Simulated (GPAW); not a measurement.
**1T-PdSTe monolayer in an electric field**

Aim: the dipole that a field along the normal induces in 1T-PdSTe monolayer.

Main program and level: GPAW 26.7.0; GPAW, PAW setups; layer in a repeated cell with vacuum, relaxation of atoms and in-plane cell, in the first sound run; inputs show where later runs differ.

## 1. Starting point

The cell holds 3 atoms: 1 Te, 1 Pd and 1 S. Its edges and angles: a = 3.790 Å, b = 3.790 Å, c = 20.391 Å, α = 90.0°, β = 90.0°, γ = 120.0°. Vacuum lies along c.

## 2. Relaxation

Forces are removed first; all later runs use this geometry.

File run.py:

```python
import json
import numpy as np
from ase import Atoms
from ase.filters import FrechetCellFilter
from ase.optimize import BFGS
from gpaw import GPAW, PW

slab = Atoms(
    ['Te', 'Pd', 'S'],
    positions=[
        [1.89500, 1.09408, 9.00000],
        [0.00000, 0.00000, 10.49659],
        [-0.00000, 2.18816, 11.39101]],
    cell=[[3.79, 0.0, 0.0], [-1.895, 3.28224, 0.0], [0.0, 0.0, 20.391]],
    pbc=[True, True, True])

slab.calc = GPAW(mode=PW(600), xc='PBE', kpts={'size': (9, 9, 1), 'gamma': True},
                 occupations={'name': 'fermi-dirac', 'width': 0.05}, nbands='160%',
                 convergence={'density': 1e-05}, maxiter=200,
                 symmetry={'tolerance': 1e-3}, txt='slab.txt')
result = {}
# The in-plane cell is free; stress needs a cell that repeats along all three vectors
path = []
opt = BFGS(FrechetCellFilter(slab, mask=[1, 1, 0, 0, 0, 1]), maxstep=0.2)
opt.attach(lambda: path.append((slab.get_potential_energy(), slab.positions.tolist(), slab.get_forces().tolist())))
result['relaxed'] = bool(opt.run(fmax=0.02, steps=45))
result['path'] = path
result['cell'] = slab.cell.tolist()
print('in-plane lattice', slab.cell.cellpar().round(4)[[0, 1, 5]])
energy = slab.get_potential_energy()
fermi = slab.calc.get_fermi_level()
v = slab.calc.get_electrostatic_potential().mean((0, 1)) - fermi
n = slab.calc.get_pseudo_density().mean((0, 1))
L = slab.cell[2, 2]
z = np.arange(len(v)) * L / len(v)
low, high = slab.positions[:, 2].min(), slab.positions[:, 2].max()
below, above = np.interp([low - 6.8, high + 6.8], z, v)
slopes = [np.interp(x, z, np.gradient(v, z)) for x in (low - 6.8, high + 6.8)]
eps = np.array([[slab.calc.get_eigenvalues(k, s) for k in range(len(slab.calc.get_ibz_k_points()))]
                for s in range(slab.calc.get_number_of_spins())]) - fermi
top, bottom = eps[eps < 0].max(), eps[eps > 0].min()
dipole = slab.get_dipole_moment()[2]
print(f'energy {energy:.4f} eV, Fermi level {fermi:.4f} eV, dipole {dipole:.5f} e A')
print(f'potential 6.8 A off the faces, from the Fermi level: lower {below:.4f} eV, upper {above:.4f} eV')
print(f'slope of the potential there: lower {slopes[0]:.5f}, upper {slopes[1]:.5f} eV/A')
print(f'nearest levels on the mesh: {top:.4f} and {bottom:.4f} eV')
print('magnetic moment', round(slab.get_magnetic_moment(), 3))
result.update(energy=energy, fermi=fermi, dipole=dipole, below=below, above=above, slopes=slopes, edges=[top, bottom],
              z=z.tolist(), v=v.tolist(), n=n.tolist(), positions=slab.positions.tolist(),
              forces=slab.get_forces(apply_constraint=False).tolist(), moments=slab.get_magnetic_moments().tolist())
json.dump(result, open('result.json', 'w'))
```

Started as:

```
> OMP_NUM_THREADS=1 OPENBLAS_NUM_THREADS=1 python run.py
```

Output:

```text
Step          Energy          fmax
BFGS:    0      -11.335686        2.018243
BFGS:    1      -11.455077        1.572839
BFGS:    2      -11.618222        0.169064
BFGS:    3      -11.619301        0.153039
BFGS:    4      -11.624905        0.182707
BFGS:    5      -11.628252        0.156419
BFGS:    6      -11.629882        0.080506
BFGS:    7      -11.630078        0.030719
BFGS:    8      -11.630123        0.015562
in-plane lattice [  3.8002   3.8002 120.    ]
energy -11.6298 eV, Fermi level -2.0804 eV, dipole -0.13465 e A
potential 6.8 A off the faces, from the Fermi level: lower 4.9837 eV, upper 5.3816 eV
slope of the potential there: lower -0.09526, upper -0.09537 eV/A
nearest levels on the mesh: -0.2409 and 0.2159 eV
magnetic moment 0.0
```

It took 5.7 min on 1 thread of AMD EPYC 9R14 (Zen 4), shared host; peak memory 0.52 GiB.

This step gave:

- dipole along the normal: -0.1347 e·Å
- levels nearest the Fermi level on the mesh: -0.2409, 0.2159 eV from the Fermi level

Electrostatic potential energy of an electron (without an applied field's), less the Fermi level, planar mean against z:

```csv
z (Å),"electrostatic potential energy of an electron (without an applied field's), less the Fermi level, planar mean (eV)"
0.0,5.19
0.5,5.14
1.0,5.09
1.5,5.04
2.0,5.00
2.5,4.95
3.0,4.90
3.5,4.85
4.0,4.81
4.5,4.76
5.0,4.71
5.5,4.66
6.0,4.60
6.5,4.50
7.0,4.24
7.5,3.39
8.0,0.295
8.5,-9.28
9.0,-17.9
9.5,-8.65
10.0,-8.51
10.5,-11.4
11.0,-6.60
11.5,-12.1
12.0,-2.66
12.5,3.92
13.0,5.46
13.5,5.75
14.0,5.77
14.5,5.74
15.0,5.70
15.5,5.65
16.0,5.61
16.5,5.56
17.0,5.51
17.5,5.46
18.0,5.42
18.5,5.37
19.0,5.32
19.5,5.27
20.0,5.23
```

Table of pseudo valence density, planar mean by z:

z (Å), pseudo valence density, planar mean (e/Å³) and a bar:
```
        5       0.00 
        6       0.00 
        7       0.01 
        8       0.15 ######
        9       0.12 ####
       10       0.80 ##############################
       11       0.54 ####################
       12       0.28 ##########
       13       0.02 #
       14       0.00 
       15       0.00
```

The relaxation lowered the energy of the cell by 0.299 eV (energies extrapolated to zero smearing; the optimiser's log prints free energies). The largest force left on a free atom is 0.016 eV/Å.

## 3. Plane waves, PBE

With the geometry fixed, the planar mean of the potential gives the vacuum level on each side.

This step: GPAW, PAW setups; slab in vacuum (GPAW 26.7.0).

The cell differs from the one that the last finished run ended in (c 20.391 → 20.617 Å).

Edit run.py of step 2 so:

```diff
@@ -3,4 +3,2 @@
 from ase import Atoms
-from ase.filters import FrechetCellFilter
-from ase.optimize import BFGS
 from gpaw import GPAW, PW
@@ -10,21 +8,14 @@
     positions=[
-        [1.89500, 1.09408, 9.00000],
-        [0.00000, 0.00000, 10.49659],
-        [-0.00000, 2.18816, 11.39101]],
-    cell=[[3.79, 0.0, 0.0], [-1.895, 3.28224, 0.0], [0.0, 0.0, 20.391]],
-    pbc=[True, True, True])
+        [1.90011, 1.09703, 9.00000],
+        [-0.00000, 0.00000, 10.44199],
+        [0.00000, 2.19406, 11.61726]],
+    cell=[[3.80021, 0.0, 0.0], [-1.90011, 3.29109, 0.0], [0.0, 0.0, 20.6173]],
+    pbc=[True, True, False])
 
-slab.calc = GPAW(mode=PW(600), xc='PBE', kpts={'size': (9, 9, 1), 'gamma': True},
+slab.calc = GPAW(mode=PW(400), xc='PBE', kpts={'size': (9, 9, 1), 'gamma': True},
                  occupations={'name': 'fermi-dirac', 'width': 0.05}, nbands='160%',
                  convergence={'density': 1e-05}, maxiter=200,
+                 poissonsolver={'dipolelayer': 'xy'},
                  symmetry={'tolerance': 1e-3}, txt='slab.txt')
 result = {}
-# The in-plane cell is free; stress needs a cell that repeats along all three vectors
-path = []
-opt = BFGS(FrechetCellFilter(slab, mask=[1, 1, 0, 0, 0, 1]), maxstep=0.2)
-opt.attach(lambda: path.append((slab.get_potential_energy(), slab.positions.tolist(), slab.get_forces().tolist())))
-result['relaxed'] = bool(opt.run(fmax=0.02, steps=45))
-result['path'] = path
-result['cell'] = slab.cell.tolist()
-print('in-plane lattice', slab.cell.cellpar().round(4)[[0, 1, 5]])
 energy = slab.get_potential_energy()
```

Output:

```text
energy -11.5620 eV, Fermi level -2.1286 eV, dipole -0.10188 e A
potential 6.8 A off the faces, from the Fermi level: lower 4.4684 eV, upper 5.9365 eV
slope of the potential there: lower 0.00005, upper -0.00007 eV/A
nearest levels on the mesh: -0.2405 and 0.2142 eV
magnetic moment 0.0
```

The job ended after 28 s (1 thread; peak memory 0.21 GiB).

Numbers from this step:

| Quantity | Value |
| --- | --- |
| dipole along the normal | -0.1019 e·Å |
| levels nearest the Fermi level on the mesh | -0.2405, 0.2142 eV from the Fermi level |
| upper work function | 5.936 eV |
| lower work function | 4.468 eV |
| upper ionisation energy | 6.177 eV |

Electrostatic potential energy of an electron (without an applied field's), less the Fermi level, planar mean against z:

z (Å), electrostatic potential energy of an electron (without an applied field's), less the Fermi level, planar mean (eV) and a bar from the least value:
```
        0        5.2 #############################
        1        4.5 ############################
        2        4.5 ############################
        3        4.5 ############################
        4        4.5 ############################
        5        4.5 ############################
        6        4.5 ############################
        7        4.2 ############################
        8        0.8 ########################
        9      -17.9 
       10       -7.9 #############
       11       -6.8 ##############
       12       -4.0 #################
       13        5.4 #############################
       14        5.9 ##############################
       15        5.9 ##############################
       16        5.9 ##############################
       17        5.9 ##############################
       18        5.9 ##############################
       19        5.9 ##############################
       20        5.9 ##############################
```

Pseudo valence density, planar mean against z:

```csv
z (Å),"pseudo valence density, planar mean (e/Å³)"
5.0,5.3e-5
5.5,1.9e-4
6.0,6.8e-4
6.5,0.00264
7.0,0.0102
7.5,0.0382
8.0,0.132
8.5,0.248
9.0,0.111
9.5,0.374
10.0,0.720
10.5,1.48
11.0,0.586
11.5,0.356
12.0,0.292
12.5,0.120
13.0,0.0282
13.5,0.00578
14.0,0.00125
14.5,2.9e-4
15.0,6.6e-5
```

The layer is gapped, so the Fermi level lies somewhere inside the gap, set by smearing and numerics, and these work functions are no property of the material; the band edges below the vacuum level are. The potential is flat to 7.5e-5 eV/Å where it is read, so the vacuum is wide enough.

## 4. Field on

A uniform field along the normal polarises the slab; the atoms stay fixed, so this is the electronic response alone.

Edit run.py of step 3 so:

```diff
@@ -4,2 +4,3 @@
 from gpaw import GPAW, PW
+from gpaw.external import ConstantElectricField
 
@@ -18,2 +19,3 @@
                  poissonsolver={'dipolelayer': 'xy'},
+                 external=ConstantElectricField(-0.2, [0, 0, 1]),
                  symmetry={'tolerance': 1e-3}, txt='slab.txt')
```

Output:

```text
energy -11.5893 eV, Fermi level -2.0998 eV, dipole -0.17064 e A
potential 6.8 A off the faces, from the Fermi level: lower 3.9292 eV, upper 6.3981 eV
slope of the potential there: lower 0.00004, upper -0.00006 eV/A
nearest levels on the mesh: -0.2421 and 0.2181 eV
magnetic moment 0.0
```

Wall time 88 s (1 thread); peak memory 0.31 GiB.

Numbers from this step:

| Quantity | Value |
| --- | --- |
| dipole along the normal | -0.1706 e·Å |
| levels nearest the Fermi level on the mesh | -0.2421, 0.2181 eV from the Fermi level |
| potential below the slab, the applied field's own ramp left out | 3.929 eV from the Fermi level |
| potential above the slab, the applied field's own ramp left out | 6.398 eV from the Fermi level |

Table of electrostatic potential energy of an electron (without an applied field's), less the Fermi level, planar mean by z:

```csv
z (Å),"electrostatic potential energy of an electron (without an applied field's), less the Fermi level, planar mean (eV)"
0,5.16
1,3.93
2,3.93
3,3.93
4,3.93
5,3.93
6,3.91
7,3.70
8,0.407
9,-18.2
10,-7.92
11,-6.63
12,-3.71
13,5.86
14,6.37
15,6.40
16,6.40
17,6.40
18,6.40
19,6.40
20,6.40
```

The dipole is now -0.171 e Å, against -0.10 in the run without a field.

## 5. In a field

Edit run.py of step 4 so:

```diff
@@ -19,3 +19,3 @@
                  poissonsolver={'dipolelayer': 'xy'},
-                 external=ConstantElectricField(-0.2, [0, 0, 1]),
+                 external=ConstantElectricField(-0.1, [0, 0, 1]),
                  symmetry={'tolerance': 1e-3}, txt='slab.txt')
```

Output:

```text
energy -11.5739 eV, Fermi level -2.1137 eV, dipole -0.13608 e A
potential 6.8 A off the faces, from the Fermi level: lower 4.1979 eV, upper 6.1667 eV
slope of the potential there: lower 0.00004, upper -0.00006 eV/A
nearest levels on the mesh: -0.2413 and 0.2161 eV
magnetic moment 0.0
```

It took 89 s on 1 thread; peak memory 0.31 GiB.

This step gave:

```
dipole along the normal                                         : -0.1361 e·Å
levels nearest the Fermi level on the mesh                      : -0.2413, 0.2161 eV from the Fermi level
potential below the slab, the applied field's own ramp left out : 4.198 eV from the Fermi level
potential above the slab, the applied field's own ramp left out : 6.167 eV from the Fermi level
```

Table of electrostatic potential energy of an electron (without an applied field's), less the Fermi level, planar mean by z:

```csv
z (Å),"electrostatic potential energy of an electron (without an applied field's), less the Fermi level, planar mean (eV)"
0,5.18
1,4.20
2,4.20
3,4.20
4,4.20
5,4.20
6,4.18
7,3.96
8,0.623
9,-18.0
10,-7.89
11,-6.70
12,-3.87
13,5.65
14,6.14
15,6.17
16,6.17
17,6.17
18,6.17
19,6.17
20,6.17
```

The dipole is now -0.136 e Å, against -0.10 in the run without a field.

## 6. Field on

Edit run.py of step 5 so:

```diff
@@ -19,3 +19,3 @@
                  poissonsolver={'dipolelayer': 'xy'},
-                 external=ConstantElectricField(-0.1, [0, 0, 1]),
+                 external=ConstantElectricField(-0.05, [0, 0, 1]),
                  symmetry={'tolerance': 1e-3}, txt='slab.txt')
```

Output:

```text
energy -11.5675 eV, Fermi level -2.1211 eV, dipole -0.11878 e A
potential 6.8 A off the faces, from the Fermi level: lower 4.3330 eV, upper 6.0516 eV
slope of the potential there: lower 0.00004, upper -0.00006 eV/A
nearest levels on the mesh: -0.2409 and 0.2151 eV
magnetic moment 0.0
```

The job ended after 87 s (1 thread; peak memory 0.31 GiB).

Electrostatic potential energy of an electron (without an applied field's), less the Fermi level, planar mean against z:

```csv
z (Å),"electrostatic potential energy of an electron (without an applied field's), less the Fermi level, planar mean (eV)"
0.0,5.19
0.5,4.33
1.0,4.33
1.5,4.33
2.0,4.33
2.5,4.33
3.0,4.33
3.5,4.33
4.0,4.33
4.5,4.33
5.0,4.33
5.5,4.33
6.0,4.32
6.5,4.27
7.0,4.09
7.5,3.39
8.0,0.731
8.5,-7.87
9.0,-18.0
9.5,-9.73
10.0,-7.87
10.5,-11.7
11.0,-6.73
11.5,-11.6
12.0,-3.95
12.5,3.65
13.0,5.54
13.5,5.94
14.0,6.03
14.5,6.05
15.0,6.05
15.5,6.05
16.0,6.05
16.5,6.05
17.0,6.05
17.5,6.05
18.0,6.05
18.5,6.05
19.0,6.05
19.5,6.05
20.0,6.05
20.5,5.49
```

## 7. In a field

Edit run.py of step 6 so:

```diff
@@ -19,3 +19,3 @@
                  poissonsolver={'dipolelayer': 'xy'},
-                 external=ConstantElectricField(-0.05, [0, 0, 1]),
+                 external=ConstantElectricField(0.05, [0, 0, 1]),
                  symmetry={'tolerance': 1e-3}, txt='slab.txt')
```

Output:

```text
energy -11.5574 eV, Fermi level -2.1368 eV, dipole -0.08413 e A
potential 6.8 A off the faces, from the Fermi level: lower 4.6048 eV, upper 5.8222 eV
slope of the potential there: lower 0.00004, upper -0.00006 eV/A
nearest levels on the mesh: -0.2401 and 0.2132 eV
magnetic moment 0.0
```

It took 90 s on 1 thread; peak memory 0.31 GiB.

The electrostatic potential energy of an electron (without an applied field's), less the Fermi level, planar mean by z:

```csv
z (Å),"electrostatic potential energy of an electron (without an applied field's), less the Fermi level, planar mean (eV)"
0,5.21
1,4.60
2,4.60
3,4.60
4,4.60
5,4.60
6,4.59
7,4.35
8,0.948
9,-17.8
10,-7.84
11,-6.80
12,-4.11
13,5.32
14,5.80
15,5.82
16,5.82
17,5.82
18,5.82
19,5.82
20,5.82
```

## 8. Field on

Edit run.py of step 7 so:

```diff
@@ -19,3 +19,3 @@
                  poissonsolver={'dipolelayer': 'xy'},
-                 external=ConstantElectricField(0.05, [0, 0, 1]),
+                 external=ConstantElectricField(0.1, [0, 0, 1]),
                  symmetry={'tolerance': 1e-3}, txt='slab.txt')
```

Output:

```text
energy -11.5536 eV, Fermi level -2.1451 eV, dipole -0.06679 e A
potential 6.8 A off the faces, from the Fermi level: lower 4.7416 eV, upper 5.7080 eV
slope of the potential there: lower 0.00004, upper -0.00006 eV/A
nearest levels on the mesh: -0.2397 and 0.2122 eV
magnetic moment 0.0
```

The job ended after 92 s (1 thread; peak memory 0.31 GiB).

The dipole is now -0.0668 e Å, against -0.10 in the run without a field.

## 9. Field on

Edit run.py of step 8 so:

```diff
@@ -19,3 +19,3 @@
                  poissonsolver={'dipolelayer': 'xy'},
-                 external=ConstantElectricField(0.1, [0, 0, 1]),
+                 external=ConstantElectricField(0.2, [0, 0, 1]),
                  symmetry={'tolerance': 1e-3}, txt='slab.txt')
```

Output:

```text
energy -11.5487 eV, Fermi level -2.1626 eV, dipole -0.03202 e A
potential 6.8 A off the faces, from the Fermi level: lower 5.0171 eV, upper 5.4804 eV
slope of the potential there: lower 0.00003, upper -0.00006 eV/A
nearest levels on the mesh: -0.2391 and 0.2103 eV
magnetic moment 0.0
```

The job ended after 99 s (1 thread; peak memory 0.31 GiB).

The dipole is now -0.0320 e Å, against -0.10 in the run without a field.

(Continued in part 2 of 2.)

[Logs are printed without paths, hosts, clocks, repeated set-up lines and the standing remarks that a program may print on its own settings, such as how far it seeks lower states.]

[Hosts, paths, dates, database ids (printed as entryN), source tags and the programs' standing remarks are cut or masked in the printed files.]
